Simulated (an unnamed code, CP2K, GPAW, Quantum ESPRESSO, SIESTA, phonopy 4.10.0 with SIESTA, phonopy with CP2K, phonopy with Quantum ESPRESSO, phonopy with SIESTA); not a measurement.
# YAlS3 (Pm-3m): frozen phonons in the unit cell, part 2 of 3

Wanted: relaxed cell and Γ modes of YAlS3 (Pm-3m), from more than one program.

Quantum ESPRESSO 7.5; DFT LDA, plane waves, GBRV ultrasoft pseudopotentials (first level; the others are named where they enter).

So far, highest optical zone-centre mode (no LO-TO term) (cm⁻¹): step 5 (from forces to phonons, Quantum ESPRESSO LDA (own cell)) 482.

The structure was built from a prototype and need not be the compound's stable phase.

## (7) Displaced cells, SIESTA LDA DZP (own cell)

Level of this step: DFT LDA, numerical atomic orbitals (DZP), PseudoDojo norm-conserving pseudopotentials converted to PSML (SIESTA).

File forces.py:

```python
import os
import numpy as np
from ase.io import read, write
from ase.units import Rydberg
from ase.calculators.siesta import Siesta
from ase.calculators.siesta.parameters import Species
from glob import glob

def calculator(label):
    return Siesta(label='siesta', directory=label, command='mpirun -n 4 siesta < PREFIX.fdf > PREFIX.out', xc='PW92', basis_set='DZP',
                  energy_shift=0.01 * Rydberg, mesh_cutoff=800 * Rydberg, spin='non-polarized', pseudo_path=os.path.abspath('pseudo'), symlink_pseudos=True,
                  species=[Species(symbol=e, basis_set='DZP', pseudopotential=e + '.psml') for e in ['Y', 'Al', 'S']],
                  fdf_arguments={'kgrid.MonkhorstPack': ['8 0 0 0.0', '0 8 0 0.0', '0 0 8 0.0'], 'SCF.DM.Tolerance': 1e-6, 'MaxSCFIterations': 200, 'SCF.MustConverge': True,
                                 'ElectronicTemperature': '0.1 eV', 'SCF.Mixer.Weight': 0.2, 'SCF.Mixer.History': 8, 'Diag.ParallelOverK': True,
                                 'Grid.CellSampling': ['0.5 0.5 0.0', '0.5 0.0 0.5', '0.0 0.5 0.5']})

forces = []
for name in sorted(glob('POSCAR-*')):
    atoms = read(name, format='vasp')
    atoms.calc = calculator(name.replace('POSCAR', 'disp'))
    forces.append(atoms.get_forces())
    print(name, 'energy', round(atoms.get_potential_energy(), 6), 'eV  largest force', round(float(abs(forces[-1]).max()), 5), 'eV/A', flush=True)
np.save('forces.npy', np.array(forces))
```

File POSCAR:

```
Y  Al S 
 1.0000000000000000
     4.5431012000000015    0.0000000000000000    0.0000000000000000
     0.0000000000000000    4.5431012000000015    0.0000000000000000
     0.0000000000000000    0.0000000000000000    4.5431012000000015
 Y   Al  S  
   1   1   3
Direct
  0.0000000000000000  0.0000000000000000  0.0000000000000000
  0.5000000000000000  0.5000000000000000  0.5000000000000000
  0.5000000000000000  0.5000000000000000  0.0000000000000000
  0.5000000000000000  0.0000000000000000  0.5000000000000000
  0.0000000000000000  0.5000000000000000  0.5000000000000000
```

File displace.py:

```python
import phonopy
from phonopy.interface.calculator import read_crystal_structure, write_supercells_with_displacements

cell, info = read_crystal_structure('POSCAR', interface_mode='vasp')
ph = phonopy.Phonopy(cell, supercell_matrix=[1, 1, 1], primitive_matrix='P')
ph.generate_displacements(distance=0.02)
write_supercells_with_displacements('vasp', ph.supercell, ph.supercells_with_displacements)
ph.save('phonopy_disp.yaml')
print(len(ph.supercells_with_displacements), 'displaced supercells of', len(ph.supercell), 'atoms')
```

Started as:

```sh
$ python displace.py
$ python forces.py
```

Log:

```text
POSCAR-001 energy -2083.314396 eV  largest force 0.05884 eV/A
POSCAR-002 energy -2083.311755 eV  largest force 0.25351 eV/A
POSCAR-003 energy -2083.312239 eV  largest force 0.2529 eV/A
```

Numbers from this step:

```
net force left over, by displaced cell : 1.60e-4, 3.80e-4, 1.00e-5 eV/Å
```

The largest force components lie between 0.059 and 0.25 eV/Å.

## (8) From forces to phonons, SIESTA LDA DZP (own cell)

File phonons.py:

```python
import numpy as np
import phonopy

ph = phonopy.load('phonopy_disp.yaml', produce_fc=False, is_nac=False)
f = np.load('forces.npy')
ph.forces = f - f.mean(axis=1, keepdims=True)
ph.produce_force_constants()
ph.symmetrize_force_constants()
ph.run_qpoints([[0, 0, 0]])
print('THz', np.round(ph.qpoints.frequencies[0], 3))
ph.set_irreps([0, 0, 0], degeneracy_tolerance=0.05)
ph.show_irreps()
```

Started as:

```sh
$ python phonons.py
```

Log:

```text
THz [-5.065 -5.065 -5.065 -4.674 -4.674 -4.674 -0.    -0.     0.     3.191
  3.191  3.191 15.056 15.056 15.056]

-------------------------------
  Irreducible representations
-------------------------------
q-point: [0. 0. 0.]
Point group: m-3m
Point group at q-point: m-3m

Original rotation matrices:

     1         2         3         4         5         6
 --------  --------  --------  --------  --------  --------
  1  0  0  -1  0  0   0 -1  0   0  1  0  -1  0  0   1  0  0
  0  1  0   0 -1  0   1  0  0  -1  0  0   0 -1  0   0  1  0
  0  0  1   0  0 -1   0  0  1   0  0 -1   0  0  1   0  0 -1

     7         8         9        10        11        12
 --------  --------  --------  --------  --------  --------
  0  1  0   0 -1  0   1  0  0  -1  0  0   0 -1  0   0  1  0
 -1  0  0   1  0  0   0 -1  0   0  1  0  -1  0  0   1  0  0
  0  0  1   0  0 -1   0  0 -1   0  0  1   0  0 -1   0  0  1

    13        14        15        16        17        18
 --------  --------  --------  --------  --------  --------
 -1  0  0   1  0  0   0  1  0   0 -1  0   0  0  1   0  0 -1
  0  1  0   0 -1  0   1  0  0  -1  0  0   1  0  0  -1  0  0
  0  0 -1   0  0  1   0  0 -1   0  0  1   0  1  0   0 -1  0

    19        20        21        22        23        24
 --------  --------  --------  --------  --------  --------
  0  0  1   0  0 -1   0  0  1   0  0 -1   0  0  1   0  0 -1
  0 -1  0   0  1  0  -1  0  0   1  0  0   0  1  0   0 -1  0
  1  0  0  -1  0  0   0 -1  0   0  1  0  -1  0  0   1  0  0

    25        26        27        28        29        30
 --------  --------  --------  --------  --------  --------
  0  0 -1   0  0  1   0  0 -1   0  0  1   0  0 -1   0  0  1
  1  0  0  -1  0  0   0 -1  0   0  1  0  -1  0  0   1  0  0
  0 -1  0   0  1  0  -1  0  0   1  0  0   0  1  0   0 -1  0

    31        32        33        34        35        36
 --------  --------  --------  --------  --------  --------
  0  0 -1   0  0  1   0  1  0   0 -1  0   1  0  0  -1  0  0
[...]
37        38        39        40        41        42
 --------  --------  --------  --------  --------  --------
[...]
43        44        45        46        47        48
 --------  --------  --------  --------  --------  --------
[...]
Transformation matrix:

 1.000  0.000  0.000
 0.000  1.000  0.000
 0.000  0.000  1.000

Rotation matrices after transformation matrix:

     E         i        C4        S4       C4^2       sgh
 --------  --------  --------  --------  --------  --------
[...]
C4        S4       C4^2       sgh       C2        sgd
 --------  --------  --------  --------  --------  --------
[...]
C4^2       sgh       C2        sgd       C3        S6
 --------  --------  --------  --------  --------  --------
[...]
C2        sgd       C3        S6        C4        S4
 --------  --------  --------  --------  --------  --------
[...]
C3        S6        C2        sgd       C3        S6
 --------  --------  --------  --------  --------  --------
[...]
C4        S4        C3        S6        C4        S4
 --------  --------  --------  --------  --------  --------
[...]
0  1  0   0 -1  0   0  0  1   0  0 -1   0  0  1   0  0 -1
  1  0  0  -1  0  0   1  0  0  -1  0  0   0 -1  0   0  1  0

    C3        S6        C2        sgd       C3        S6
 --------  --------  --------  --------  --------  --------
  0 -1  0   0  1  0  -1  0  0   1  0  0   0 -1  0   0  1  0
  0  0  1   0  0 -1   0  0  1   0  0 -1   0  0 -1   0  0  1
 -1  0  0   1  0  0   0  1  0   0 -1  0   1  0  0  -1  0  0

    C2        sgd       C3        S6        C4        S4
 --------  --------  --------  --------  --------  --------
 -1  0  0   1  0  0   0  1  0   0 -1  0   1  0  0  -1  0  0
  0  0 -1   0  0  1   0  0 -1   0  0  1   0  0 -1   0  0  1
  0 -1  0   0  1  0  -1  0  0   1  0  0   0  1  0   0 -1  0

Character table:

  1 (  -5.065): T2u
    ( 3,   0.0) ( 3, 180.0) ( 1, 180.0) ( 1,   0.0) ( 1, 180.0) ( 1,   0.0)
    ( 1, 180.0) ( 1,   0.0) ( 1, 180.0) ( 1,   0.0) ( 1,   0.0) ( 1, 180.0)
    ( 1, 180.0) ( 1,   0.0) ( 1,   0.0) ( 1, 180.0) ( 0,   0.0) ( 0,   0.0)
    ( 1,   0.0) ( 1, 180.0) ( 0,   0.0) ( 0,   0.0) ( 1, 180.0) ( 1,   0.0)
    ( 0,   0.0) ( 0,   0.0) ( 1,   0.0) ( 1, 180.0) ( 0,   0.0) ( 0,   0.0)
    ( 1, 180.0) ( 1,   0.0) ( 0,   0.0) ( 0,   0.0) ( 1, 180.0) ( 1,   0.0)
    ( 0,   0.0) ( 0,   0.0) ( 1,   0.0) ( 1, 180.0) ( 0,   0.0) ( 0,   0.0)
    ( 1,   0.0) ( 1, 180.0) ( 0,   0.0) ( 0,   0.0) ( 1, 180.0) ( 1,   0.0)

  4 (  -4.674): T1u
    ( 3,   0.0) ( 3, 180.0) ( 1,   0.0) ( 1, 180.0) ( 1, 180.0) ( 1,   0.0)
    ( 1,   0.0) ( 1, 180.0) ( 1, 180.0) ( 1,   0.0) ( 1, 180.0) ( 1,   0.0)
    ( 1, 180.0) ( 1,   0.0) ( 1, 180.0) ( 1,   0.0) ( 0,   0.0) ( 0,   0.0)
    ( 1, 180.0) ( 1,   0.0) ( 0,   0.0) ( 0,   0.0) ( 1,   0.0) ( 1, 180.0)
    ( 0,   0.0) ( 0,   0.0) ( 1, 180.0) ( 1,   0.0) ( 0,   0.0) ( 0,   0.0)
    ( 1,   0.0) ( 1, 180.0) ( 0,   0.0) ( 0,   0.0) ( 1,   0.0) ( 1, 180.0)
    ( 0,   0.0) ( 0,   0.0) ( 1, 180.0) ( 1,   0.0) ( 0,   0.0) ( 0,   0.0)
    ( 1, 180.0) ( 1,   0.0) ( 0,   0.0) ( 0,   0.0) ( 1,   0.0) ( 1, 180.0)

  7 (  -0.000): T1u
[...]
10 (   3.191): T1u
[...]
13 (  15.056): T1u
    ( 3,   0.0) ( 3, 180.0) ( 1,   0.0) ( 1, 180.0) ( 1, 180.0) ( 1,   0.0)
    ( 1,   0.0) ( 1, 180.0) ( 1, 180.0) ( 1,   0.0) ( 1, 180.0) ( 1,   0.0)
    ( 1, 180.0) ( 1,   0.0) ( 1, 180.0) ( 1,   0.0) ( 0,   0.0) ( 0,   0.0)
    ( 1, 180.0) ( 1,   0.0) ( 0,   0.0) ( 0,   0.0) ( 1,   0.0) ( 1, 180.0)
    ( 0,   0.0) ( 0,   0.0) ( 1, 180.0) ( 1,   0.0) ( 0,   0.0) ( 0,   0.0)
    ( 1,   0.0) ( 1, 180.0) ( 0,   0.0) ( 0,   0.0) ( 1,   0.0) ( 1, 180.0)
    ( 0,   0.0) ( 0,   0.0) ( 1, 180.0) ( 1,   0.0) ( 0,   0.0) ( 0,   0.0)
    ( 1, 180.0) ( 1,   0.0) ( 0,   0.0) ( 0,   0.0) ( 1,   0.0) ( 1, 180.0)
```

Numbers from this step:

* highest optical zone-centre mode (no LO-TO term): 502.2 cm⁻¹
* lowest optical zone-centre mode: -168.9 cm⁻¹

No LO-TO term; unit eigenvectors of the mass-weighted matrix. The modes at Γ (shares of kinetic energy by element, %) (negative means imaginary):

```tsv
mode	frequency (cm⁻¹)	symmetry	Y %	Al %	S %
1	-168.9	T2u	0	0	100
2	-168.9	T2u	0	0	100
3	-168.9	T2u	0	0	100
4	-155.9	T1u	44	0	56
5	-155.9	T1u	44	0	56
6	-155.9	T1u	44	0	56
7	0.0	T1u	42	13	45
8	0.0	T1u	42	13	45
9	0.0	T1u	42	13	45
10	106.4	T1u	14	48	38
11	106.4	T1u	14	48	38
12	106.4	T1u	14	48	38
13	502.2	T1u	0	39	61
14	502.2	T1u	0	39	61
15	502.2	T1u	0	39	61
```

The highest optical mode goes from 482 cm⁻¹ in the first level to 502 cm⁻¹, in a cell 0.2 % larger.

## (9) The two compared: Quantum ESPRESSO LDA GBRV ultrasoft 40 (own cell) and SIESTA LDA DZP (own cell)

Both runs label their modes, so like is set beside like.

Worked out from the results:

| Property | Result |
| --- | --- |
| root-mean-square difference | 9.99 cm⁻¹ |
| largest difference | 19.82 cm⁻¹ |

Optical modes, paired by symmetry label. Frequencies side by side, by row:

```tsv
q (reciprocal lattice)	mode	Quantum ESPRESSO LDA GBRV ultrasoft 40 (own cell) (cm⁻¹)	SIESTA LDA DZP (own cell) (cm⁻¹)
0 0 0	1	-168.1	-168.9
0 0 0	2	-168.1	-168.9
0 0 0	3	-168.1	-168.9
0 0 0	4	-158.2	-155.9
0 0 0	5	-158.2	-155.9
0 0 0	6	-158.2	-155.9
0 0 0	10	106.1	106.4
0 0 0	11	106.1	106.4
0 0 0	12	106.1	106.4
0 0 0	13	482.4	502.2
0 0 0	14	482.4	502.2
0 0 0	15	482.4	502.2
```

The largest difference on the solved modes is 19.8 cm⁻¹, 4.1 % of the first level's highest frequency, on a mode that goes from 482 to 502 cm⁻¹.

## (10) Displaced cells, GPAW LDA dzp

Atomic orbitals (dzp) on a grid make a smaller and less complete basis than plane waves.

This step: DFT LDA, scalar-relativistic, numerical atomic orbitals (dzp), GPAW PAW setups (GPAW 26.7.0).

File forces.py:

```python
import os
import numpy as np
from ase.io import read, write
from gpaw import GPAW, FermiDirac
from glob import glob
from ase.parallel import parprint, world

def calculator(label):
    return GPAW(mode='lcao', basis='dzp', h=0.14, xc='LDA', kpts={'size': (8, 8, 8), 'gamma': True},
                occupations=FermiDirac(0.1), convergence={'density': 1e-7}, maxiter=200, txt=label + '.txt')

forces = []
for name in sorted(glob('POSCAR-*')):
    atoms = read(name, format='vasp')
    atoms.calc = calculator(name.replace('POSCAR', 'disp'))
    forces.append(atoms.get_forces())
    parprint(name, 'energy', round(atoms.get_potential_energy(), 6), 'eV  largest force', round(float(abs(forces[-1]).max()), 5), 'eV/A', flush=True)
if world.rank == 0:
    np.save('forces.npy', np.array(forces))
```

File POSCAR:

```
Y  Al S 
 1.0000000000000000
     4.5395509000000001    0.0000000000000000    0.0000000000000000
     0.0000000000000000    4.5395509000000001    0.0000000000000000
     0.0000000000000000    0.0000000000000000    4.5395509000000001
 Y   Al  S  
   1   1   3
Direct
  0.0000000000000000  0.0000000000000000  0.0000000000000000
  0.5000000000000000  0.5000000000000000  0.5000000000000000
  0.5000000000000000  0.5000000000000000  0.0000000000000000
  0.5000000000000000  0.0000000000000000  0.5000000000000000
  0.0000000000000000  0.5000000000000000  0.5000000000000000
```

displace.py is that of step 7.

Started as:

```sh
$ python displace.py
$ mpirun -n 4 gpaw python forces.py
```

Log:

```text
POSCAR-001 energy -28.496956 eV  largest force 0.05242 eV/A
POSCAR-002 energy -28.494377 eV  largest force 0.25312 eV/A
```

The run was cut off at its time limit.

The time allotted to this level ran out, so this level gives no phonons.

## (11) Displaced cells, CP2K GFN1-xTB

Extended tight binding keeps a minimal basis and fitted matrix elements, to save cost against DFT; its parameters were fitted to molecules.

This step: GFN1-xTB tight binding, periodic (CP2K 2026.2).

File forces.py:

```python
import os
import numpy as np
from ase.io import read, write
from ase.calculators.cp2k import CP2K
from glob import glob

INP = '''&FORCE_EVAL
 &DFT
  &QS
   METHOD xTB
   EPS_DEFAULT 1E-12
   &XTB
    GFN_TYPE 1
    DO_EWALD T
    CHECK_ATOMIC_CHARGES F
   &END
  &END
  &POISSON
   &EWALD
    EWALD_TYPE SPME
    ALPHA 1.0
    GMAX 75
   &END
  &END
  &KPOINTS
   SCHEME MONKHORST-PACK 8 8 8
   GAMMA_CENTERED T
  &END
  &SCF
   EPS_SCF 1E-6
   SCF_GUESS ATOMIC
   ADDED_MOS 10
   &DIAGONALIZATION
   &END
   &MIXING
    METHOD BROYDEN_MIXING
    ALPHA 0.2
    NBUFFER 10
   &END
   &SMEAR
    METHOD FERMI_DIRAC
    ELECTRONIC_TEMPERATURE 1160
   &END
  &END
 &END
&END'''

def calculator(label):
    return CP2K(command='mpirun -n 4 cp2k.psmp -s', label=label, xc=None, basis_set=None, basis_set_file=None, potential_file=None,
                pseudo_potential=None, cutoff=None, max_scf=200, poisson_solver=None, stress_tensor=False, print_level='MEDIUM', inp=INP)

forces = []
for name in sorted(glob('POSCAR-*')):
    atoms = read(name, format='vasp')
    atoms.calc = calculator(name.replace('POSCAR', 'disp'))
    forces.append(atoms.get_forces())
    print(name, 'energy', round(atoms.get_potential_energy(), 6), 'eV  largest force', round(float(abs(forces[-1]).max()), 5), 'eV/A', flush=True)
    atoms.calc.close()
np.save('forces.npy', np.array(forces))
```

POSCAR is that of step 10.

Changes to displace.py since step 10:

```diff
@@ -5,3 +5,3 @@
 ph = phonopy.Phonopy(cell, supercell_matrix=[1, 1, 1], primitive_matrix='P')
-ph.generate_displacements(distance=0.02)
+ph.generate_displacements(distance=0.03)
 write_supercells_with_displacements('vasp', ph.supercell, ph.supercells_with_displacements)
```

Started as:

```sh
$ python displace.py
$ python forces.py
```

Log:

```text
POSCAR-001 energy -379.874154 eV  largest force 0.04374 eV/A
POSCAR-002 energy -379.870655 eV  largest force 0.31871 eV/A
POSCAR-003 energy -379.870055 eV  largest force 0.41273 eV/A
```

Numbers from this step:

```yaml
net_force_left_over_by_displaced_cell: 0, 0, 0 eV/Å
```

The largest force components lie between 0.044 and 0.41 eV/Å.

(Continued in part 3 of 3.)

[Host names and launcher messages were left out of these logs when they were recorded.]

[Logs are printed without paths, hosts, clocks, repeated set-up lines and the standing remarks that a program may print on its own settings, such as how far it seeks lower states.]

[Hosts, paths, dates, database ids (printed as entryN), source tags and the programs' standing remarks are cut or masked in the printed files.]
